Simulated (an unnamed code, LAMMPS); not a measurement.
# Molecular dynamics of a frame of liquid (Na,Li)Cl from 1000 K, run at 300 K (140 atoms), part 2 of 2

Aim: follow a frame of liquid (Na,Li)Cl from 1000 K, run at 300 K (140 atoms) for a short time with forces from DFT, then look at structure and electrons in the last frame.

unnamed code; Kohn-Sham DFT, LDA, PAW (set soft_2), plane waves.

The cell: 41 Na, 29 Li and 70 Cl. The network of bonds at the start is that of the classical potential that made the cell. The cell was made at 1000 K but the dynamics is set to 300 K: the trajectory isn't one at 1000 K. The ion parameters were fitted for water, not for melts. Only the Γ point is sampled, in a cell whose shortest periodic width is 16 Å.

So far. Step 3 (Dynamics started at 300 K): Over the second half of 97 fs the temperature averages 462 K, rising from about 437 to 465 K (means over the first and last quarter of that half). The conserved energy stays within 0.0060 meV/atom, peak to peak. From first frame to last Li has the largest mean square displacement, 0.44 Å² at the end; the farthest move is 1.20 Å. The mean temperature of 462 K lies well off the 300 K of the input, so the thermostat hasn't yet brought the run to equilibrium.

## 4. Local order late in the run

The g(r) is a mean over the second half; what follows it is taken at the last frame.

Density 1.61 g/cm³, 26.66 Å³ an atom.

Mean of 14 frames. g(r), total and by pair (bins of 0.2 Å):

| r (Å) | total | Cl-Cl | Cl-Na | Cl-Li | Na-Na | Na-Li | Li-Li |
| --- | --- | --- | --- | --- | --- | --- | --- |
| 2.00 | 0.02 | 0.00 | 0.00 | 0.09 | 0.00 | 0.00 | 0.00 |
| 2.20 | 0.69 | 0.00 | 0.00 | 3.32 | 0.00 | 0.00 | 0.00 |
| 2.40 | 1.10 | 0.00 | 0.34 | 4.85 | 0.00 | 0.00 | 0.00 |
| 2.60 | 1.38 | 0.00 | 2.77 | 2.76 | 0.00 | 0.00 | 0.00 |
| 2.80 | 1.64 | 0.00 | 4.56 | 1.44 | 0.00 | 0.00 | 0.15 |
| 3.00 | 0.97 | 0.00 | 2.23 | 1.07 | 0.00 | 0.44 | 0.95 |
| 3.20 | 0.73 | 0.12 | 1.32 | 0.59 | 0.00 | 1.05 | 1.42 |
| 3.40 | 0.84 | 1.00 | 0.96 | 0.39 | 0.34 | 1.19 | 1.39 |
| 3.60 | 1.05 | 1.64 | 0.53 | 0.43 | 1.33 | 1.75 | 1.64 |
| 3.80 | 1.32 | 2.38 | 0.60 | 0.40 | 1.88 | 1.94 | 1.73 |
| 4.00 | 1.14 | 2.14 | 0.42 | 0.47 | 1.32 | 1.73 | 1.33 |
| 4.20 | 1.10 | 1.91 | 0.44 | 0.64 | 1.41 | 1.47 | 1.35 |
| 4.40 | 0.97 | 1.21 | 0.50 | 0.68 | 1.85 | 1.43 | 1.24 |
| 4.60 | 0.90 | 1.16 | 0.59 | 0.58 | 1.61 | 1.16 | 0.82 |
| 4.80 | 0.98 | 1.04 | 0.66 | 1.06 | 1.36 | 1.33 | 0.63 |
| 5.00 | 0.85 | 0.72 | 0.75 | 0.89 | 1.20 | 1.09 | 0.76 |
| 5.20 | 0.86 | 0.93 | 0.83 | 0.81 | 0.79 | 0.87 | 1.02 |
| 5.40 | 1.01 | 0.93 | 0.90 | 1.47 | 0.94 | 0.86 | 0.67 |
| 5.60 | 1.08 | 0.91 | 1.31 | 1.44 | 0.58 | 0.71 | 0.65 |
| 5.80 | 1.05 | 0.67 | 1.49 | 1.34 | 0.73 | 0.62 | 0.82 |
| 6.00 | 1.03 | 0.51 | 1.41 | 1.38 | 0.92 | 0.68 | 1.00 |
| 6.20 | 0.98 | 0.55 | 1.36 | 1.23 | 0.69 | 0.81 | 0.65 |
| 6.40 | 1.03 | 0.75 | 1.42 | 1.10 | 0.85 | 0.81 | 0.73 |
| 6.60 | 1.02 | 0.85 | 1.23 | 1.06 | 0.90 | 0.91 | 0.94 |
| 6.80 | 0.97 | 1.04 | 1.11 | 0.82 | 0.74 | 0.98 | 0.84 |
| 7.00 | 1.01 | 1.20 | 0.94 | 0.81 | 0.84 | 1.10 | 1.39 |
| 7.20 | 1.02 | 1.19 | 0.86 | 0.93 | 0.90 | 1.14 | 1.62 |
| 7.40 | 0.99 | 1.29 | 0.74 | 0.81 | 1.20 | 1.06 | 1.25 |

Bonds by pair of elements; cutoffs follow the first minimum of g(r), held within bounds set by covalent radii, and pairs that aren't listed don't count as bonded:

| pair A-B | cutoff (Å) | bonds | mean length (Å) | spread (Å) | shortest (Å) | B about A | A about B |
| --- | --- | --- | --- | --- | --- | --- | --- |
| Cl-Na | 3.56 | 197 | 2.90 | 0.263 | 2.42 | 2.81 | 4.80 |
| Cl-Li | 3.06 | 112 | 2.50 | 0.239 | 2.07 | 1.6 | 3.86 |

The cutoff for Cl-Li falls short of the minimum of g(r), so counts run low and odd coordinations can be artefacts.

How many atoms have how many bonded neighbours:

| element | mean | 3 | 4 | 5 | 6 |
| --- | --- | --- | --- | --- | --- |
| Cl | 4.41 | 5 | 33 | 30 | 2 |
| Li | 3.86 | 8 | 17 | 4 | 0 |
| Na | 4.80 | 3 | 8 | 24 | 6 |

Bond angles (no mean is given where the spread exceeds 20°):

| angle | count | mean (°) | spread (°) |
| --- | --- | --- | --- |
| Cl-Na-Cl | 387 | - | - |
| Li-Cl-Na | 275 | - | - |
| Na-Cl-Na | 209 | - | - |
| Cl-Li-Cl | 166 | - | - |
| Li-Cl-Li | 59 | - | - |

Bond length by coordination (bonds to H left out):

| element | coordination | atoms | mean bond length (Å) |
| --- | --- | --- | --- |
| Cl | 3 | 5 | 2.58 |
| Cl | 4 | 33 | 2.70 |
| Cl | 5 | 30 | 2.82 |
| Cl | 6 | 2 | 2.80 |
| Li | 3 | 8 | 2.37 |
| Li | 4 | 17 | 2.50 |
| Li | 5 | 4 | 2.65 |
| Na | 3 | 3 | 2.79 |
| Na | 4 | 8 | 2.81 |
| Na | 5 | 24 | 2.91 |
| Na | 6 | 6 | 3.01 |

First main peaks of g(r), for some of the pairs, lie near 3.8 Å (Cl-Cl), 2.8 Å (Cl-Na), 2.3 Å (Cl-Li) and 3.7 Å (Na-Li).

## 5. Single point at the last frame

The last frame is solved again with fuller output, to read the electronic structure of a thermally displaced geometry.

input.yaml reads:

```yaml
crystal:
  lattice:
    - [15.5115, 0.0, 0.0]
    - [0.0, 15.5115, 0.0]
    - [0.0, 0.0, 15.5115]
  atoms:
    - { symbol: Na, position: [0.91829, 0.98213, 0.36293] }
    - { symbol: Na, position: [0.77184, 0.45742, 0.14213] }
    - { symbol: Na, position: [0.63896, 0.0469, 0.5153] }
    - { symbol: Na, position: [0.60893, 0.29186, 0.70004] }
    - { symbol: Na, position: [0.55787, 0.0743, 0.23432] }
    - { symbol: Na, position: [0.30483, 0.17412, 0.23652] }
    - { symbol: Na, position: [0.53794, 0.24198, 0.95779] }
    - { symbol: Na, position: [0.44743, 0.77545, 0.91865] }
    - { symbol: Na, position: [0.49453, 0.48881, 0.60962] }
    - { symbol: Na, position: [0.21463, 0.02993, 0.85518] }
    - { symbol: Na, position: [0.68767, 0.0933, 0.79885] }
    - { symbol: Na, position: [0.25455, 0.40097, 0.09923] }
    - { symbol: Na, position: [0.79433, 0.26318, 0.32772] }
    - { symbol: Na, position: [0.09986, 0.12068, 0.03299] }
    - { symbol: Na, position: [0.92132, 0.50384, 0.84395] }
    - { symbol: Na, position: [0.63919, 0.42874, 0.8908] }
    - { symbol: Na, position: [0.68145, 0.66123, 0.54153] }
    - { symbol: Na, position: [0.19282, 0.61596, 0.0718] }
    - { symbol: Na, position: [0.98122, 0.3619, 0.54874] }
    - { symbol: Na, position: [0.26996, 0.36093, 0.50997] }
    - { symbol: Na, position: [0.41962, 0.17219, 0.51149] }
    - { symbol: Na, position: [0.42343, 0.10938, 0.78344] }
    - { symbol: Na, position: [0.23953, 0.90348, 0.17044] }
    - { symbol: Na, position: [0.37876, 0.9236, 0.3877] }
    - { symbol: Na, position: [0.12282, 0.81618, 0.94582] }
    - { symbol: Na, position: [0.29067, 0.31043, 0.82767] }
    - { symbol: Na, position: [0.70127, 0.79596, 0.1801] }
    - { symbol: Na, position: [0.15482, 0.1032, 0.39142] }
    - { symbol: Na, position: [0.91527, 0.12147, 0.54362] }
    - { symbol: Na, position: [0.41711, 0.71825, 0.49093] }
    - { symbol: Na, position: [0.90932, 0.48323, 0.35807] }
    - { symbol: Na, position: [0.82323, 0.22892, 0.08184] }
    [... 102 atom lines left out ...]
    - { symbol: Cl, position: [0.77199, 0.57011, 0.88229] }
    - { symbol: Cl, position: [0.68833, 0.23048, 0.56414] }
    - { symbol: Cl, position: [0.93799, 0.09995, 0.08242] }
    - { symbol: Cl, position: [0.87947, 0.92326, 0.19157] }
    - { symbol: Cl, position: [0.05781, 0.42541, 0.41611] }
    - { symbol: Cl, position: [0.62006, 0.77765, 0.82328] }
kpoints:
  mp_grid: { grid: [1, 1, 1] }
hamiltonian:
  xc: lda
scf:
  occupations: { method: fixed }
output:
  forces: true
  stress: true
  populations: true
  dos:
    method: { smearing: { sigma: 0.15 } }
    de: 0.1
    projected: { site_lists: { Cl: [Cl], Li: [Li], Na: [Na] } }
  eigenvalues: true
  write_density: true
  write_potential: true
  volumetric_format: npy
```

The run is started by

```
$ dft run input.yaml --threads 8 --pin off --max-ram 15872MiB --backend cpu --events-out ev --progress --plain --runs-dir out
```

Numbers of over 12 decimals in the logs are rounded to 6 here.

Log:

```text
[...]
Crystal: 140 atoms, lattice volume = 3732.170 Å³
Basis set: ecut = 420 eV, 72743 PW (Γ)
Bands: 613, of which v1, the nominal top of the filled ones, is band 473 counted from 1 (472 counted from 0)
Symmetry: 1 space group operations
[...]
k-points: 1
[...]
SCF iter   1: F=—  HF=-139291.177383 eV  |F-HF|=—  |Δ(HF+E_count)|=         —  Δρ=6.14e-3  dr2=1.22e0  ethr=1.77e-3  ⟨swp⟩=6.0  Hψ=1934  notcnv=0  defer=136
[...]
SCF iter   8: F=-139290.564132 eV  HF=-139290.564132 eV  |F-HF|=1.83e-8  |Δ(HF+E_count)|=   1.94e-7  Δρ=9.21e-7  dr2=4.37e-8  ethr=1.06e-11  ⟨swp⟩=22.0  Hψ=5169  notcnv=0
SCF 1 converged in 8 iterations: F = -139290.564132 eV  dr2 = 4.37e-8
[...]
SCF converged after 8 iterations
Free energy (F): -139290.564132 eV
[...]
Internal energy: -139290.564132 eV  (E = F + TS)
E sigma→0 (E₀):  -139290.564132 eV
Fermi energy:    -0.039126 eV
[...]
--- Forces (eV/Å), atoms counted from 1 ---
  atom   1  Na     0.31169804    -0.27556228     0.17420694
  atom   2  Na     0.00262834     0.15089477    -0.06489823
  atom   3  Na    -0.16981465     0.21900658     0.44809998
  atom   4  Na    -0.09807892    -0.01894852     0.16458222
  atom   5  Na    -0.22973510     0.01264399    -0.04702774
  atom   6  Na     0.24254940    -0.10126846    -0.12408721
  atom   7  Na     0.19352382    -0.39449712     0.38832634
  atom   8  Na    -0.17075164    -0.01098419    -0.26041696
  atom   9  Na     0.17837724     0.14270210     0.09650178
  atom  10  Na     0.04603179    -0.32636424     0.03295956
  atom  11  Na     0.05249645    -0.30273689    -0.07555127
  atom  12  Na     0.29069129     0.16675067     0.19228262
  atom  13  Na     0.02111390     0.07999176    -0.06452992
  atom  14  Na     0.06533583     0.02035378    -0.55918710
[...]
atom 139  Cl     0.28097451     0.16743207     0.01031762
  atom 140  Cl     0.08334078     0.09938523     0.36069784
  max |Σ_I F_I| component: 4.85e-5 eV/Å
--- Stress (GPa, compression-positive) ---
       -2.338055      -0.138780      -0.178249
       -0.138779      -2.190375      -0.078339
       -0.178249      -0.078339      -2.368524
  P = ⅓ Tr σ = -2.2990 GPa (-22.990 kbar)
--- Band table (eV) ---
[...]
--- Löwdin populations: 140 sites ---
  site symbol       q [e]
     0     Na      8.3171
     1     Na      8.2685
     2     Na      8.2983
[...]
139     Cl      7.6468
  spilling = 0.004134 (of n_electrons = 946.000000)
```

The job ended after 15 s (8 threads of AMD EPYC 9R45, shared host; peak memory 5.2 GiB).

Read from the output:

```
free energy                                      : -139290.5641 eV
free energy per atom                             : -994.9326 eV/atom
SCF cycles                                       : 8
pressure                                         : -2.299 GPa
r.m.s. force component                           : 0.2503 eV/Å
longest force                                    : 1.071 eV/Å
Fermi energy                                     : -0.03913 eV
gap (highest filled to lowest empty level) : 3.366 eV
spilling of the projection                       : 0.004134
```

Length of the force by element:

| element | coordination | atoms | mean length of the force (eV/Å) | spread | least | most |
| --- | --- | --- | --- | --- | --- | --- |
| Cl | all | 70 | 0.386 | 0.188 | 0.0168 | 0.980 |
| Li | all | 29 | 0.439 | 0.207 | 0.134 | 0.889 |
| Na | all | 41 | 0.353 | 0.189 | 0.0829 | 1.07 |

Löwdin charges by element (they lack the spilled electrons, 0.028 e an atom on average):

| element | coordination | atoms | mean charge (e) | spread | least | most |
| --- | --- | --- | --- | --- | --- | --- |
| Cl | all | 70 | -0.650 | 0.0114 | -0.681 | -0.626 |
| Li | all | 29 | 0.695 | 0.0102 | 0.678 | 0.724 |
| Na | all | 41 | 0.714 | 0.0143 | 0.683 | 0.753 |

States in the cell by windows of 1 eV, zero at the Fermi level; the larger projections on atomic orbitals stand beside the total:

| from (eV) | to (eV) | total | Cl p | Na s |
| --- | --- | --- | --- | --- |
| -10 | -4 | 0.0 | 0.0 | 0.0 |
| -4 | -3 | 6.9 | 6.3 | 0.3 |
| -3 | -2 | 110.0 | 101.3 | 3.9 |
| -2 | -1 | 194.4 | 187.3 | 3.1 |
| -1 | 0 | 107.1 | 105.2 | 0.7 |
| 0 | 1 | 1.6 | 1.6 | 0.0 |
| 1 | 3 | 0.0 | 0.0 | 0.0 |
| 3 | 4 | 2.1 | 0.0 | 1.2 |
| 4 | 5 | 17.9 | 1.8 | 10.3 |

With fixed occupations the program's Fermi level is the highest filled level; weight inside the gap is the broadening of levels at its edges.

Between -26 and -10 eV lie 386 more states.

The stored curve holds about 806 of the 946 electrons; the rest, give or take the few that broadening carries across the Fermi level, lie in deeper levels below its range.

The levels nearest the highest filled one (over half full), pooled over k-points and spins:

| level less the highest filled one (eV) | occupation |
| --- | --- |
| -0.382 | 2 |
| -0.340 | 2 |
| -0.296 | 2 |
| -0.256 | 2 |
| -0.131 | 2 |
| 0 | 2 |
| 3.37 | 0 |
| 4.18 | 0 |
| 4.23 | 0 |
| 4.30 | 0 |
| 4.39 | 0 |
| 4.43 | 0 |

Valence density in the ab plane at fractional z = 0.192, with atoms of Na and Li and Cl within 0.2 Å of it. It is the smooth field of the valence electrons, not physical close to the nuclei.

Ten steps, logarithmic in the rise over the least value, from '0' (0 e/Å³) to '9' (12 e/Å³), each cell a mean:
```
47730000001101345553200000112211000134554211
01110000157731112221000000123321000245445421
00111110168841000000000000112211000135555310
00111100012210000000000000001234200012222100
00011000000000000000000000001699720000000000
01111000000000000000000000001478510000000000
01121100000000000000266301111111000000000000
00111000000000011100256323444321000000000000
00000000000001233211000124545531000001233210
00000111100001233321000124555431000023555531
00012444421000122110000001233210000124555542
11124555542100001111000000000000000012344321
44223555532000013443210000000000122101111111
11001222210000134555320000000000012111222110
00000000000000123454310000000000000124555421
00000000000000001221100002100000000135535531
00000100000000000000000047610000000124555320
00000000000000000000111013200011000001222100
23100000000001100012222100001234321000000000
77401111000124310012222100013555542100000003
33123444310012110001111100013555542100000001
00135545531000112211001233111233321000000000
00134555421001245543101233100001000000000000
25522333210002455454210000000000000001111000
```
Columns run along a (15.5 Å), rows up along b (15.5 Å). Atoms in or near the plane, at fractional coordinates: Na at (0.70, 0.80), Li at (0.02, 0.18), Li at (0.04, 0.98), Cl at (0.14, 0.08), Cl at (0.89, 0.35), Cl at (0.16, 0.51), Cl at (0.62, 0.63), Cl at (0.38, 0.01), Cl at (0.90, 0.57), Cl at (0.71, 0.16), Cl at (0.88, 0.92).

Electrostatic potential energy in the ab plane at fractional z = 0.192, with atoms of Na and Li and Cl within 0.2 Å of it. With pseudopotentials it is smooth inside the atoms' cores, unlike the true potential.

Values in eV, 13 rows by 16 columns, each cell a mean:
```
-15  -3   3  -5  -3  -2 -11   5   6   5   3   5   5 -13 -24   1
  5   5   3 -15 -12   5   7   7   7   6   3   2   5  -8 -16   5
  4   5   5   4   5   6   7   5   5   5  -8 -32   0   6   6   6
  1   2   6   6   7   7   5  -9  -9   4   2  -1   4   6   6   5
  5   5   6   6   6   4   4   0  -1 -21 -27   4   6   6   0   5
  5   4  -7   3   6   4   4   6   6  -4  -7   5   5  -5 -41  -7
-10  -4 -37  -8   6   6   2   6   6   6   5   2  -1   3  -1   0
  0   4   4   4   5   3 -25  -2   6   5   5   3  -1   0  -5   3
  6   6   6   5   4   6   5   6   0  -9   3   5   5 -13 -38   0
  3   5   6   5   3   4   6   5   0  -8   3   5   5   4   3   4
-21   1   5   4  -4  -3   4   3   4   5  -7 -31  -1   5   5  -2
  0 -10 -32  -2   2   2   4   5  -1  -2  -1 -14   3   6   6   4
 -7  -6 -16   2   5 -13 -32   1   0  -1   5   4   4   5   6   4
```
Columns run along a (15.5 Å; values clipped at the 3rd and 97th percentile), rows up along b (15.5 Å). Atoms in or near the plane, at fractional coordinates: Na at (0.70, 0.80), Li at (0.02, 0.18), Li at (0.04, 0.98), Cl at (0.14, 0.08), Cl at (0.89, 0.35), Cl at (0.16, 0.51), Cl at (0.62, 0.63), Cl at (0.38, 0.01), Cl at (0.90, 0.57), Cl at (0.71, 0.16), Cl at (0.88, 0.92).

Mean Löwdin charges: Cl -0.65, Li +0.70, Na +0.71 e (they miss 0.41 % of the electrons, so they add up to more than the cell's charge). The largest share in the top eV of filled states is Cl p (99 % of the projected weight), and in the lowest eV of empty states Na s (64 % of the projected weight).

The surroundings of Na21, which bears the longest force, nearest first, numbered as they follow in the input and with coordinates relative to it.

| atom | x | y | z | distance (Å) | bonds | Löwdin charge (e) | Fx | Fy | Fz (eV/Å) |
| --- | --- | --- | --- | --- | --- | --- | --- | --- | --- |
| Na21 | 0.00 | 0.00 | 0.00 | 0.00 | 5 | 0.71 | -0.75 | 0.01 | 0.76 |
| Cl122 | 1.60 | -0.78 | -1.64 | 2.42 | 4 | -0.65 | 0.61 | -0.10 | -0.36 |
| Cl95 | -2.00 | -1.84 | -0.35 | 2.74 | 4 | -0.66 | -0.01 | -0.05 | -0.45 |
| Cl85 | 0.96 | 2.65 | -0.07 | 2.82 | 5 | -0.64 | -0.34 | -0.11 | 0.21 |
| Cl72 | -1.65 | 0.31 | 2.43 | 2.95 | 4 | -0.66 | 0.06 | 0.07 | 0.00 |
| Li66 | 2.66 | 1.24 | -0.84 | 3.05 | 4 | 0.69 | 0.16 | 0.32 | -0.35 |
| Cl112 | 2.09 | -1.16 | 2.57 | 3.51 | 5 | -0.66 | 0.08 | 0.04 | 0.04 |
| Li45 | -2.95 | -1.51 | 1.68 | 3.72 | 3 | 0.69 | -0.10 | 0.20 | -0.01 |
| Na20 | -2.32 | 2.93 | -0.02 | 3.74 | 3 | 0.75 | 0.03 | -0.44 | 0.19 |
| Cl75 | -2.79 | 1.32 | -2.18 | 3.78 | 4 | -0.66 | -0.04 | 0.04 | -0.12 |
| Na3 | 3.40 | -1.94 | 0.06 | 3.92 | 5 | 0.70 | -0.17 | 0.22 | 0.45 |
| Na22 | 0.06 | -0.97 | 4.22 | 4.33 | 5 | 0.70 | -0.05 | -0.31 | 0.13 |
| Cl136 | 4.17 | 0.90 | 0.82 | 4.34 | 4 | -0.64 | 0.16 | -0.08 | -0.04 |
| Na24 | -0.63 | -3.86 | -1.92 | 4.35 | 4 | 0.73 | -0.08 | -0.01 | -0.16 |
| Li49 | 0.70 | 3.91 | -1.93 | 4.42 | 5 | 0.69 | -0.07 | 0.02 | -0.69 |

The column of bonds counts only the pairs Cl-Na within 3.56 Å, Cl-Li within 3.06 Å; other neighbours, such as metal atoms beside each other in a compound, aren't counted, and periodic images can show an atom twice.

## 6. Summary of results

- mean temperature, second half: 462.1 K
- temperature swing, second half: 16.1 K
- slope of the conserved energy against time, by least squares: -0.0446 meV/atom/ps
- free energy per atom: -994.9326 eV/atom
- pressure: -2.299 GPa
- r.m.s. force component: 0.2503 eV/Å
- gap (highest filled to lowest empty level): 3.366 eV
- wall time of the 2 DFT runs: 8.3 min

Over the second half of 97 fs the temperature averages 462 K, rising from about 437 to 465 K (means over the first and last quarter of that half). The conserved energy stays within 0.0060 meV/atom, peak to peak. The mean temperature of 462 K lies well off the 300 K of the input, so the thermostat hasn't yet brought the run to equilibrium. The run spans 0.10 ps, too short for its means to be equilibrium values. Between filled and empty levels lie 3.37 eV (at Γ alone); a local or semilocal functional tends to put such gaps too low. In a disordered cell it changes from sample to sample and from frame to frame.

What to keep in mind: The pressure of -2.3 GPa is that of one thermal frame at a volume set beforehand, without the kinetic term.

[Logs are printed without paths, hosts, clocks, repeated set-up lines and the standing remarks that a program may print on its own settings, such as how far it seeks lower states.]

[Hosts, paths, dates, database ids (printed as entryN), source tags and the programs' standing remarks are cut or masked in the printed files.]
